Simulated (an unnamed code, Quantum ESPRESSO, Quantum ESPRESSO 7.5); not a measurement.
# The work function of W(110), 5 layers, one monolayer of Mg on longbridge sites, level by level

Wanted: work functions and the surface dipole of W(110), 5 layers, one monolayer of Mg on longbridge sites at several levels, with their cost.

Calculated with Quantum ESPRESSO 7.5; plane-wave DFT, PBE, GBRV ultrasoft pseudopotentials (geometry and cross-check by the unnamed code with PAW datasets; geometry under PBE).

## Step 1: The starting structure

The cell holds 6 atoms: 5 W and 1 Mg. Cell: a = 2.737 Å, b = 2.737 Å, c = 27.938 Å, α = 90.0°, β = 90.0°, γ = 70.5°. It derives from W. Vacuum lies along c.

## Step 2: Relaxation with the unnamed code

The geometry comes first, from a plane-wave PAW code, so that the later runs on this slab share one structure.

The input, input.yaml:

```yaml
crystal:
  lattice:
    - [2.2344574285, -1.58, 0.0]
    - [2.2344574285, 1.58, 0.0]
    - [0.0, 0.0, 27.9378297142]
  atoms:
    - { symbol: W, position: [0.0, 0.0, 0.2970882164] }
    - { symbol: W, position: [0.5, 0.5, 0.3770678516] }
    - { symbol: W, position: [0.0, 0.0, 0.4570474868] }
    - { symbol: W, position: [0.5, 0.5, 0.537027122] }
    - { symbol: W, position: [0.0, 0.0, 0.6170067572] }
    - { symbol: Mg, position: [0.5, 0.5, 0.7095493787] }
kpoints:
  mp_grid: { grid: [10, 10, 1] }
hamiltonian:
  xc: pbe
scf:
  occupations: { method: fermi_dirac, width: 0.1 }
  convergence: { dr2_threshold: 1.0e-08 }
efield:
  axis: 3
  dipole_correction: true
  ramp_position: 0.97
  ramp_width: 0.04
relax:
  f_tol: 0.01
  constraints: [{ sites: [0, 1, 2] }]
output:
  write_potential: true
  write_density: true
  volumetric_format: npy
```

On the command line:

```console
$ dft run input.yaml --threads 4 --pin off --max-ram 8192MiB --backend cpu --events-out ev --progress --plain --runs-dir out
```

Numbers of over 12 decimals in the logs are rounded to 6 here.

The program printed:

```text
Engine: dft, x86_64-unknown-linux-gnu
Pseudopotentials: kind: paw
Pseudopotential: W, paw, valence charge 14, recommended cutoff 420 eV (normal), W.paw
Pseudopotential: Mg, paw, valence charge 10, recommended cutoff 420 eV (normal), Mg.paw
Functional definition: PBE
  parameter kappa = 0.804
  parameter beta = 0.066725
  exchange = pbe_x(kappa = kappa, mu = beta*pi^2/3)
  correlation = pbe_c(beta = beta)
Crystal: 6 atoms, lattice volume = 197.266 Å³
Basis set: ecut = 420 eV, 3911 PW (Γ), exchange–correlation on 40×40×384 points (8 copies of the dense FFT grid, shifted against one another)
Bands: 48, of which v1, the nominal top of the filled ones, is band 40 counted from 1 (39 counted from 0)
Symmetry: 4 space group operations
Space group: Cmm2 (ITA 35), of the structure as read, at distance tolerance 5.8e-5 Å
k-points: 31 of 100
Non-local potential: W, projectors of the file, l = 0: 3, l = 1: 2, l = 2: 2, l = 3: 1
Non-local potential: Mg, projectors of the file, l = 0: 3, l = 1: 2, l = 2: 1
PAW form: soft (Blöchl's): semilocal exchange-correlation on the pseudo side does not see the compensation charge
PAW one-centre angular grid: W, 590 points (default); XC on 64 Gauss nodes
PAW one-centre angular grid: Mg, 110 points (default); XC on 64 Gauss nodes
Initial density: superposition of atomic densities (neutral atoms: chi_scale 0, normalization atom), corrected by the library's trained network
Initial wavefunctions: pseudopotential atomic-orbital guess
Functional: x = pbe(κ = 0.804, μ = 0.219515), c = pbe(β = 0.066725)
SCF iter   1: F=—  HF=-53845.659008 eV  |F-HF|=—  |Δ(HF+E_count)|=         —  Δρ=7.67e-3  dr2=5.88e0  ethr=1.77e-3  p=0.050 e·Å  D=4.63e-2 V/Å  ΔV_dip=-1.29 eV  dr2_dipole=4.85e0  V_vac-E_F(+/−)=3.82/5.11 eV  ⟨swp⟩=9.1  Hψ=7103  notcnv=0
efield: sawtooth ramp at fractional position 0.9700 (set: `efield.ramp_position`, or a place that a band, a saddle search or an elastic batch's reference lends), width 0.0400; the density the first Hamiltonian is built on has a dipole p = 0.050 e·Å; the dipole correction subtracts the counter field D = 4.63e-2 V/Å, which shifts the + side's vacuum level by -1.29 eV against the − side's; the planar-averaged density in the ramp window peaks in size at 1.6e-5 e/Å³
preconditioner: auto → LDOS  [metal: Δε(μ)=0.056 eV  Ē_g=4.857 eV  σ=0.100 eV  W_gap=0.14  n_scr=20 (ndim 8)  ℏωp=15.0 eV  f_vac=0.453  D(μ)=3.39/eV (n_scr^D=14)  β→1.0]
SCF iter   2: F=—  HF=-53845.570005 eV  |F-HF|=—  |Δ(HF+E_count)|=   8.90e-2  Δρ=2.72e-3  dr2=1.56e-1  ethr=1.77e-3  p=0.032 e·Å  D=2.92e-2 V/Å  ΔV_dip=-0.82 eV  dr2_dipole=6.15e-2  V_vac-E_F(+/−)=4.10/4.92 eV  ⟨swp⟩=1.8  Hψ=1811  notcnv=0
SCF iter   3: F=—  HF=-53845.562004 eV  |F-HF|=—  |Δ(HF+E_count)|=   8.00e-3  Δρ=8.17e-4  dr2=7.45e-3  ethr=1.95e-4  p=0.034 e·Å  D=3.14e-2 V/Å  ΔV_dip=-0.88 eV  dr2_dipole=1.49e-3  V_vac-E_F(+/−)=4.05/4.92 eV  ⟨swp⟩=2.2  Hψ=1988  notcnv=0
SCF iter   4: F=—  HF=-53845.561348 eV  |F-HF|=—  |Δ(HF+E_count)|=   6.56e-4  Δρ=1.34e-4  dr2=1.57e-4  ethr=9.31e-6  p=0.034 e·Å  D=3.13e-2 V/Å  ΔV_dip=-0.88 eV  dr2_dipole=3.02e-5  V_vac-E_F(+/−)=4.05/4.92 eV  ⟨swp⟩=2.2  Hψ=2017  notcnv=0
SCF iter   5: F=—  HF=-53845.561335 eV  |F-HF|=—  |Δ(HF+E_count)|=   1.32e-5  Δρ=4.50e-5  dr2=9.21e-6  ethr=1.96e-7  p=0.034 e·Å  D=3.12e-2 V/Å  ΔV_dip=-0.87 eV  dr2_dipole=4.81e-8  V_vac-E_F(+/−)=4.05/4.92 eV  ⟨swp⟩=2.9  Hψ=2246  notcnv=0
SCF iter   6: F=—  HF=-53845.561569 eV  |F-HF|=—  |Δ(HF+E_count)|=   2.34e-4  Δρ=1.56e-5  dr2=8.80e-7  ethr=1.15e-8  p=0.034 e·Å  D=3.12e-2 V/Å  ΔV_dip=-0.87 eV  dr2_dipole=9.15e-8  V_vac-E_F(+/−)=4.05/4.92 eV  ⟨swp⟩=3.2  Hψ=2364  notcnv=0
SCF iter   7: F=—  HF=-53845.561570 eV  |F-HF|=—  |Δ(HF+E_count)|=   6.94e-7  Δρ=6.20e-6  dr2=1.92e-7  ethr=1.10e-9  p=0.034 e·Å  D=3.12e-2 V/Å  ΔV_dip=-0.87 eV  dr2_dipole=3.17e-8  V_vac-E_F(+/−)=4.05/4.92 eV  ⟨swp⟩=3.1  Hψ=2607  notcnv=0
SCF iter   8: F=-53845.561570 eV  HF=-53845.561570 eV  |F-HF|=1.51e-8  |Δ(HF+E_count)|=   1.10e-7  Δρ=1.64e-6  dr2=8.86e-9  ethr=1.25e-11  p=0.034 e·Å  D=3.11e-2 V/Å  ΔV_dip=-0.87 eV  dr2_dipole=1.82e-9  V_vac-E_F(+/−)=4.05/4.92 eV  ⟨swp⟩=10.0  Hψ=12830  notcnv=0
SCF 1 converged in 8 iterations: F = -53845.561570 eV  dr2 = 8.86e-9
  greatest PAW one-centre occupation: 1.000 electrons in one spin orbital (limit 2), on the Mg atom at site 5 (counted from 0), in its partial waves of l = 0
relax step   1: F+E_penalty+E_count = -53845.56156963 eV  Δ(F+E_penalty+E_count) = +0.000e0 eV  max|allowed force component| = 4.727e-1 eV/Å  Δτ_max = 0.0000 Å  (8 SCF iters, accepted)
Initial density: handed on by an earlier stage of this run
Initial wavefunctions: those handed on with the density
iter 1 solved again at ethr=2.85e-3 eV; its pass at ethr=3.10e-3 eV (dr2=2.28e0 eV) is discarded
SCF iter   1: F=—  HF=-53845.644962 eV  |F-HF|=—  |Δ(HF+E_count)|=         —  Δρ=1.18e-2  dr2=2.34e0  ethr=2.85e-3  p=0.034 e·Å  D=3.11e-2 V/Å  ΔV_dip=-0.87 eV  dr2_dipole=5.37e-1  V_vac-E_F(+/−)=4.09/4.96 eV  ⟨swp⟩=1.0  Hψ=6043  notcnv=0
efield: sawtooth ramp at fractional position 0.9700 (set: `efield.ramp_position`, or a place that a band, a saddle search or an elastic batch's reference lends), width 0.0400; the density the first Hamiltonian is built on has a dipole p = 0.034 e·Å; the dipole correction subtracts the counter field D = 3.11e-2 V/Å, which shifts the + side's vacuum level by -0.87 eV against the − side's; the planar-averaged density in the ramp window peaks in size at 2.0e-6 e/Å³
preconditioner: auto → LDOS  [metal: Δε(μ)=0.128 eV  Ē_g=4.852 eV  σ=0.100 eV  W_gap=0.31  n_scr=20 (ndim 8)  ℏωp=15.0 eV  f_vac=0.460  D(μ)=3.41/eV (n_scr^D=14)  β→1.0]
SCF iter   2: F=—  HF=-53845.571319 eV  |F-HF|=—  |Δ(HF+E_count)|=   7.36e-2  Δρ=6.23e-3  dr2=4.96e-1  ethr=2.85e-3  p=0.040 e·Å  D=3.68e-2 V/Å  ΔV_dip=-1.03 eV  dr2_dipole=1.95e-2  V_vac-E_F(+/−)=3.88/4.91 eV  ⟨swp⟩=2.9  Hψ=2571  notcnv=0
SCF iter   3: F=—  HF=-53845.528519 eV  |F-HF|=—  |Δ(HF+E_count)|=   4.28e-2  Δρ=1.65e-3  dr2=3.12e-2  ethr=6.20e-4  p=0.036 e·Å  D=3.28e-2 V/Å  ΔV_dip=-0.92 eV  dr2_dipole=6.63e-3  V_vac-E_F(+/−)=4.00/4.92 eV  ⟨swp⟩=2.6  Hψ=2482  notcnv=0  defer=1
SCF iter   4: F=—  HF=-53845.524425 eV  |F-HF|=—  |Δ(HF+E_count)|=   4.09e-3  Δρ=3.27e-4  dr2=1.26e-3  ethr=3.90e-5  p=0.036 e·Å  D=3.29e-2 V/Å  ΔV_dip=-0.92 eV  dr2_dipole=3.19e-4  V_vac-E_F(+/−)=4.00/4.92 eV  ⟨swp⟩=2.9  Hψ=2298  notcnv=0  defer=1
[...]
SCF iter   3: F=—  HF=-53845.606359 eV  |F-HF|=—  |Δ(HF+E_count)|=   8.31e-3  Δρ=1.00e-3  dr2=1.05e-2  ethr=1.15e-4  p=0.034 e·Å  D=3.11e-2 V/Å  ΔV_dip=-0.87 eV  dr2_dipole=1.92e-4  V_vac-E_F(+/−)=4.05/4.92 eV  ⟨swp⟩=2.6  Hψ=2393  notcnv=0
SCF iter   4: F=—  HF=-53845.604801 eV  |F-HF|=—  |Δ(HF+E_count)|=   1.56e-3  Δρ=1.63e-4  dr2=1.32e-4  ethr=1.32e-5  p=0.034 e·Å  D=3.09e-2 V/Å  ΔV_dip=-0.86 eV  dr2_dipole=4.19e-7  V_vac-E_F(+/−)=4.06/4.92 eV  ⟨swp⟩=2.8  Hψ=2194  notcnv=0
SCF iter   5: F=—  HF=-53845.604772 eV  |F-HF|=—  |Δ(HF+E_count)|=   2.89e-5  Δρ=6.51e-5  dr2=1.73e-5  ethr=1.65e-7  p=0.034 e·Å  D=3.09e-2 V/Å  ΔV_dip=-0.86 eV  dr2_dipole=1.40e-6  V_vac-E_F(+/−)=4.06/4.92 eV  ⟨swp⟩=2.9  Hψ=2689  notcnv=0
SCF iter   6: F=—  HF=-53845.604739 eV  |F-HF|=—  |Δ(HF+E_count)|=   3.30e-5  Δρ=2.55e-5  dr2=2.81e-6  ethr=2.16e-8  p=0.034 e·Å  D=3.09e-2 V/Å  ΔV_dip=-0.86 eV  dr2_dipole=6.08e-9  V_vac-E_F(+/−)=4.06/4.92 eV  ⟨swp⟩=2.0  Hψ=2015  notcnv=0
SCF iter   7: F=—  HF=-53845.604985 eV  |F-HF|=—  |Δ(HF+E_count)|=   2.46e-4  Δρ=4.83e-6  dr2=7.84e-8  ethr=3.51e-9  p=0.034 e·Å  D=3.10e-2 V/Å  ΔV_dip=-0.86 eV  dr2_dipole=2.20e-8  V_vac-E_F(+/−)=4.05/4.92 eV  ⟨swp⟩=2.0  Hψ=2051  notcnv=0
SCF iter   8: F=-53845.604985 eV  HF=-53845.604985 eV  |F-HF|=1.56e-8  |Δ(HF+E_count)|=   4.48e-8  Δρ=1.76e-6  dr2=7.56e-9  ethr=1.25e-11  p=0.034 e·Å  D=3.10e-2 V/Å  ΔV_dip=-0.87 eV  dr2_dipole=3.65e-10  V_vac-E_F(+/−)=4.05/4.92 eV  ⟨swp⟩=12.0  Hψ=11957  notcnv=0
SCF 3 converged in 8 iterations: F = -53845.604985 eV  dr2 = 7.56e-9
relax step   3: F+E_penalty+E_count = -53845.60498496 eV  Δ(F+E_penalty+E_count) = -4.342e-2 eV  max|allowed force component| = 1.032e-1 eV/Å  Δτ_max = 0.0950 Å  (8 SCF iters, accepted)
[...]
relax step   4: F+E_penalty+E_count = -53845.60533579 eV  Δ(F+E_penalty+E_count) = -3.508e-4 eV  max|allowed force component| = 1.312e-1 eV/Å  Δτ_max = 0.0300 Å  (7 SCF iters, accepted)
SCF iter   1: F=—  HF=-53845.606039 eV  |F-HF|=—  |Δ(HF+E_count)|=         —  Δρ=4.85e-4  dr2=2.02e-3  ethr=1.53e-5  p=0.034 e·Å  D=3.12e-2 V/Å  ΔV_dip=-0.87 eV  dr2_dipole=4.53e-5  V_vac-E_F(+/−)=4.04/4.92 eV  ⟨swp⟩=2.3  Hψ=2557  notcnv=0
efield: sawtooth ramp at fractional position 0.9700 (set: `efield.ramp_position`, or a place that a band, a saddle search or an elastic batch's reference lends), width 0.0400; the density the first Hamiltonian is built on has a dipole p = 0.034 e·Å; the dipole correction subtracts the counter field D = 3.12e-2 V/Å, which shifts the + side's vacuum level by -0.87 eV against the − side's; the planar-averaged density in the ramp window peaks in size at 2.7e-6 e/Å³
preconditioner: auto → LDOS  [metal: Δε(μ)=0.039 eV  Ē_g=4.860 eV  σ=0.100 eV  W_gap=0.10  n_scr=20 (ndim 8)  ℏωp=15.0 eV  f_vac=0.458  D(μ)=3.66/eV (n_scr^D=16)  β→1.0]
SCF iter   2: F=—  HF=-53845.605986 eV  |F-HF|=—  |Δ(HF+E_count)|=   5.29e-5  Δρ=3.29e-4  dr2=9.55e-4  ethr=2.53e-6  p=0.034 e·Å  D=3.12e-2 V/Å  ΔV_dip=-0.87 eV  dr2_dipole=5.49e-7  V_vac-E_F(+/−)=4.05/4.92 eV  ⟨swp⟩=2.4  Hψ=2290  notcnv=0
SCF iter   3: F=—  HF=-53845.605835 eV  |F-HF|=—  |Δ(HF+E_count)|=   1.50e-4  Δρ=7.21e-5  dr2=3.26e-5  ethr=1.19e-6  p=0.034 e·Å  D=3.11e-2 V/Å  ΔV_dip=-0.87 eV  dr2_dipole=5.55e-8  V_vac-E_F(+/−)=4.05/4.92 eV  ⟨swp⟩=2.5  Hψ=2434  notcnv=0
SCF iter   4: F=—  HF=-53845.605800 eV  |F-HF|=—  |Δ(HF+E_count)|=   3.51e-5  Δρ=1.79e-5  dr2=1.27e-6  ethr=4.08e-8  p=0.034 e·Å  D=3.11e-2 V/Å  ΔV_dip=-0.87 eV  dr2_dipole=2.16e-8  V_vac-E_F(+/−)=4.05/4.92 eV  ⟨swp⟩=2.8  Hψ=2466  notcnv=0
SCF iter   5: F=—  HF=-53845.606047 eV  |F-HF|=—  |Δ(HF+E_count)|=   2.47e-4  Δρ=5.30e-6  dr2=7.88e-8  ethr=1.59e-9  p=0.034 e·Å  D=3.11e-2 V/Å  ΔV_dip=-0.87 eV  dr2_dipole=1.97e-10  V_vac-E_F(+/−)=4.05/4.92 eV  ⟨swp⟩=2.7  Hψ=2425  notcnv=0
SCF iter   6: F=-53845.606047 eV  HF=-53845.606047 eV  |F-HF|=5.97e-9  |Δ(HF+E_count)|=   9.51e-8  Δρ=1.35e-6  dr2=5.39e-9  ethr=1.25e-11  p=0.034 e·Å  D=3.11e-2 V/Å  ΔV_dip=-0.87 eV  dr2_dipole=6.30e-12  V_vac-E_F(+/−)=4.05/4.92 eV  ⟨swp⟩=11.3  Hψ=11490  notcnv=0
SCF 5 converged in 6 iterations: F = -53845.606047 eV  dr2 = 5.39e-9
relax step   5: F+E_penalty+E_count = -53845.60604683 eV  Δ(F+E_penalty+E_count) = -7.110e-4 eV  max|allowed force component| = 4.672e-3 eV/Å  Δτ_max = 0.0075 Å  (6 SCF iters, accepted)
NSCF: frozen V_eff on 31 k-points
the band table was solved once a step of the walk had ended and its energy, with any forces and stress, was formed, with the checks that follow a solve (6969 applications of the Hamiltonian). They found nothing against the state; the energy, forces and stress were not computed again (output.eigenvalues in the input reference)
WARN: The output density's exchange-correlation potential varies sharply where the density is thin. Do not read a vacuum level from v_tot or v_xc, or from such a field of the output density. On a cell that repeats whose density bears no net charge and no dipole along the vacuum's axis use v_es (v_loc + v_h of the components); under efield.dipole_correction with no amplitude use v_es + v_field, which holds any externa [...]
SCF converged after 6 iterations
Free energy (F): -53845.606047 eV
Harris-Foulkes:  -53845.606047 eV  (|F-HF|=5.97e-9)
Internal energy: -53845.484599 eV  (E = F + TS)
E sigma→0 (E₀):  -53845.545323 eV
Entropy (-TS):   -0.121448 eV (-20.241 meV/atom)
Fermi energy:    7.551097 eV
Dipole field:    D = 0.031118 V/Å  (p = 0.033923 e·Å, saw-weighted, corrected)
Work function:   Φ+ = 4.0488 eV   Φ− = 4.9181 eV
Levels:          The Fermi level and band energies are counted from a zero that moves with the ramp; work functions are not
--- Per-component energies (eV) ---
  E_band       = -1787.187962
  E_kinetic    = 2321.081536
  E_local      = -112926.758093  (includes V_loc(G=0)·N_el)
  E_nonlocal   = 99.390608
  E_hartree    = 55298.960059
  E_xc         = -1360.940422
  E_vxc        = -1227.738925  (∫ρ·V_xc dr)
  E_paw        = -43104.052823  (= ΣΔE_a)
  E_vpaw       = -651.204087  (= ΣTr[D̂ρ^β])
  E_aug_tail   = -0.000295  (compensation charges beyond the density's cutoff)
  E_efield     = 0.000528  (sawtooth field / dipole correction)
  E_vefield    = 0.103171  (∫n·V_field dr)
  E_ewald      = 45826.834303
  E_smearing   = -0.121448  (= −TS)
  E_closure    = -0.000000  (closes the sum)
  Σ components = -53845.606047   (vs F -53845.606047, Δ=0.00e0)
--- Forces (eV/Å), atoms counted from 1 ---
  atom   1  W      0.00000000    -0.00000000     0.33757495
  atom   2  W      0.00000000    -0.00000000    -0.67904643
  atom   3  W      0.00000000     0.00000000     0.33931882
  atom   4  W      0.00000000     0.00000000    -0.00177317
  atom   5  W     -0.00000000     0.00000000     0.00467233
  atom   6  Mg    -0.00000000     0.00000000    -0.00075812
  max |Σ_I F_I| component: 1.16e-5 eV/Å
--- Band table (eV; the first three rows and the last of 31) ---
  k-point 0: bands = [... 36 lower, 6.1309, 6.1825, 6.2689, 6.7241, 7.0058, 7.7932, 7.9253, 9.1831, ... 4 higher]
  k-point 1: bands = [... 36 lower, 6.0216, 6.0627, 6.4992, 6.6980, 6.9444, 7.3950, 8.0607, 8.9530, ... 4 higher]
  k-point 2: bands = [... 36 lower, 5.6857, 5.8362, 6.2061, 6.3736, 7.4404, 7.6926, 8.7070, 8.9355, ... 4 higher]
  k-point 30: bands = [... 36 lower, 7.4863, 7.4934, 8.0895, 8.7478, 8.9757, 9.1900, 9.2834, 10.2839, ... 4 higher]
--- Relaxed structure (5 steps of the walk, 4 accepted, 0 SCFs on fresh bases) ---
  F+E_penalty+E_count = -53845.60604683 eV   max|allowed force component| = 4.672e-3 eV/Å
  atoms:
    - { symbol: W, position: [0.0, 0.0, 0.2970882164] }
    - { symbol: W, position: [0.5, 0.5, 0.3770678516] }
    - { symbol: W, position: [0.0, 0.0, 0.457047] }
    - { symbol: W, position: [0.5, 0.5, 0.538259] }
    - { symbol: W, position: [0, 0, 0.618468] }
    - { symbol: Mg, position: [0.5, 0.5, 0.705152] }
```

It took 45 s on 4 threads of Intel Xeon at 2.70GHz, shared host; peak memory 0.66 GiB.

Step by step:

```csv
step,energy less that of the first step (eV),largest force component (eV/Å)
1,0.0000,0.4727
2,0.0370,1.0172
3,-0.0434,0.1032
4,-0.0438,0.1312
5,-0.0445,0.0047
```

Relaxation step 2 was tried and not accepted.

The atoms that moved most (Å):

```
atom     dx     dy      dz  length
 Mg6  0.000  0.000  -0.123   0.123
  W5  0.000  0.000   0.041   0.041
  W4  0.000  0.000   0.034   0.034
```

The relaxed structure:

```xyz
6
Lattice="2.2345 -1.5800 0.0000 2.2345 1.5800 0.0000 0.0000 0.0000 27.9378" Properties=species:S:1:pos:R:3
W     0.0000    0.0000    8.3000
W     2.2345    0.0000   10.5345
W     0.0000    0.0000   12.7689
W     2.2345    0.0000   15.0378
W     0.0000    0.0000   17.2786
Mg    2.2345    0.0000   19.7004
```

The relaxation lowers the energy by 7 meV an atom. Held were the atoms numbered 1, 2 and 3; the forces quoted are those on the free ones.

This step gave:

```
free energy                     : -53845.6060 eV
energy at zero smearing         : -53845.5453 eV
smearing term TS                : 0.1214 eV
Fermi energy                    : 7.551 eV
symmetry operations             : 4
work function of the upper face : 4.049 eV
work function of the lower face : 4.918 eV
dipole along the normal         : 0.03392 e·Å
```

[end of part 1 of 6]

[Logs are printed without paths, hosts, clocks, repeated set-up lines and the standing remarks that a program may print on its own settings, such as how far it seeks lower states.]

[Hosts, paths, dates, database ids (printed as entryN), source tags and the programs' standing remarks are cut or masked in the printed files.]

[Maps of the electrostatic potential energy from the unnamed code leave out the sawtooth potential of an applied field or a dipole correction, so their vacuum need not be flat; planar profiles and work functions include it.]
